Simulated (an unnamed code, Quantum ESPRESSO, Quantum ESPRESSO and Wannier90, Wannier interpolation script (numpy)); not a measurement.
# Berry curvature and Hall response of 1 ML Fe on W(110), 1 substrate layers

Aim: the intrinsic anomalous Hall and Nernst conductivities of 1 ML Fe on W(110), 1 substrate layers, and how far they are converged.

Calculated with Quantum ESPRESSO and Wannier90; PBE, plane waves, spinors with spin–orbit coupling; Wannier interpolation.

## (1) Starting point

The cell holds 2 atoms: 1 W and 1 Fe. Its edges and angles: a = 2.741 Å, b = 2.741 Å, c = 16.101 Å, α = 90.0°, β = 90.0°, γ = 109.5°. pseudomorphic film on the measured substrate lattice, hard-sphere layer spacings, unrelaxed, 14 A of vacuum. Vacuum lies along c.

 

## (2) The state with spin–orbit coupling

Without spin–orbit coupling the anomalous Hall conductivity of a collinear magnet vanishes, so the run uses two-component states. It also sets the energy scale for the windows of the Wannier step. With the coupling on, the direction of the moments lowers the symmetry and decides which components may be finite.

Starting order: parallel moments, majority spin along (0.00, 0.00, 1.00).

scf.in reads:

```
&control
  calculation = 'scf', prefix = 'w', outdir = './tmp', pseudo_dir = './pseudo'
/
&system
  ibrav = 0, nat = 2, ntyp = 2
  ecutwfc = 77
  occupations = 'smearing', smearing = 'fd', degauss = 0.003675
  nbnd = 55
  noncolin = .true., lspinorb = .true.
  starting_magnetization(2) = 0.262, angle1(2) = 0.0000, angle2(2) = 0.0000
/
&electrons
  conv_thr = 1e-09, mixing_beta = 0.4, mixing_mode = 'plain', electron_maxstep = 100
/
CELL_PARAMETERS angstrom
 1.58234500 -2.23777400 0.00000000
 1.58234500 2.23777400 0.00000000
 0.00000000 0.00000000 16.10117400
ATOMIC_SPECIES
 W 1.0 W.upf
 Fe 1.0 Fe.upf
ATOMIC_POSITIONS crystal
 W 0.00000000 0.00000000 0.43475100
 Fe 0.50000000 0.50000000 0.56524900
K_POINTS automatic
 8 8 1 0 0 0
```

Run with:

```
OMP_NUM_THREADS=1 mpirun -n 4 pw.x -nk 4 -in scf.in > scf.out
```

What it wrote:

```text
[excerpt: banner, timings and solver notes left out]
Program PWSCF v.7.5 starts
     bravais-lattice index     =            0
     lattice parameter (alat)  =       5.1792  a.u.
     unit-cell volume          =     769.4875 (a.u.)^3
     number of atoms/cell      =            2
     number of atomic types    =            2
     number of electrons       =        30.00
     number of Kohn-Sham states=           55
     kinetic-energy cutoff     =      77.0000  Ry
     charge density cutoff     =     308.0000  Ry
     scf convergence threshold =      1.0E-09
     mixing beta               =       0.4000
     number of iterations used =            8  plain     mixing
     Exchange-correlation= PBE
                           (   1   4   3   4   0   0   0)
     Noncollinear calculation with spin-orbit
     celldm(1)=   5.179176  celldm(2)=   0.000000  celldm(3)=   0.000000
     celldm(4)=   0.000000  celldm(5)=   0.000000  celldm(6)=   0.000000
     crystal axes: (cart. coord. in units of alat)
               a(1) = (   0.577350  -0.816497   0.000000 )
               a(2) = (   0.577350   0.816497   0.000000 )
               a(3) = (   0.000000   0.000000   5.874835 )
     reciprocal axes: (cart. coord. in units 2 pi/alat)
               b(1) = (  0.866025 -0.612372  0.000000 )
[... cut ...]
     estimated scf accuracy    <       0.00000011 Ry
     total magnetization       =    -0.00     0.00     2.59 Bohr mag/cell
     absolute magnetization    =     3.20 Bohr mag/cell
     iteration #100     ecut=    77.00 Ry     beta= 0.40
     total energy              =    -402.44067173 Ry
     estimated scf accuracy    <       0.00000008 Ry
     total magnetization       =    -0.00     0.00     2.59 Bohr mag/cell
     absolute magnetization    =     3.21 Bohr mag/cell
     End of self-consistent calculation
     convergence NOT achieved after 100 iterations: stopping
     XML data file, charge density
     Called by init_run:
     Called by electrons:
     Called by c_bands:
     Called by *egterg:
     Called by h_psi:
                                        0.00s GPU  (    3105 calls)
     General routines
     Parallel routines
=------------------------------------------------------------------------------=
   JOB DONE.
=------------------------------------------------------------------------------=
=------------------------------------------------------------------------------=
   JOB DONE.
=------------------------------------------------------------------------------=
```

Elapsed: 21 min, on 4 MPI ranks of Arm Neoverse V1, shared host.

The run stopped without converging, so none of its numbers is a property of the system.

## (3) What came out

```json
{
 "Hall conductivities": "none obtained"
}
```

The self-consistent run didn't converge, so no Wannier model was built.

[Logs and program files are shortened in this print: banners, set-up blocks, solver, clock and traceback lines can be left out without a mark of their own.]

[Logs are printed without paths, hosts, clocks, repeated set-up lines and the standing remarks that a program may print on its own settings, such as how far it seeks lower states.]

[Hosts, paths, dates, database ids (printed as entryN), source tags and the programs' standing remarks are cut or masked in the printed files.]

[Where a cell is said to come from a database of computed structures, the database is the Materials Project.]

[Lattice constants of own cells that a recipe calls measured were typed without a cited source.]
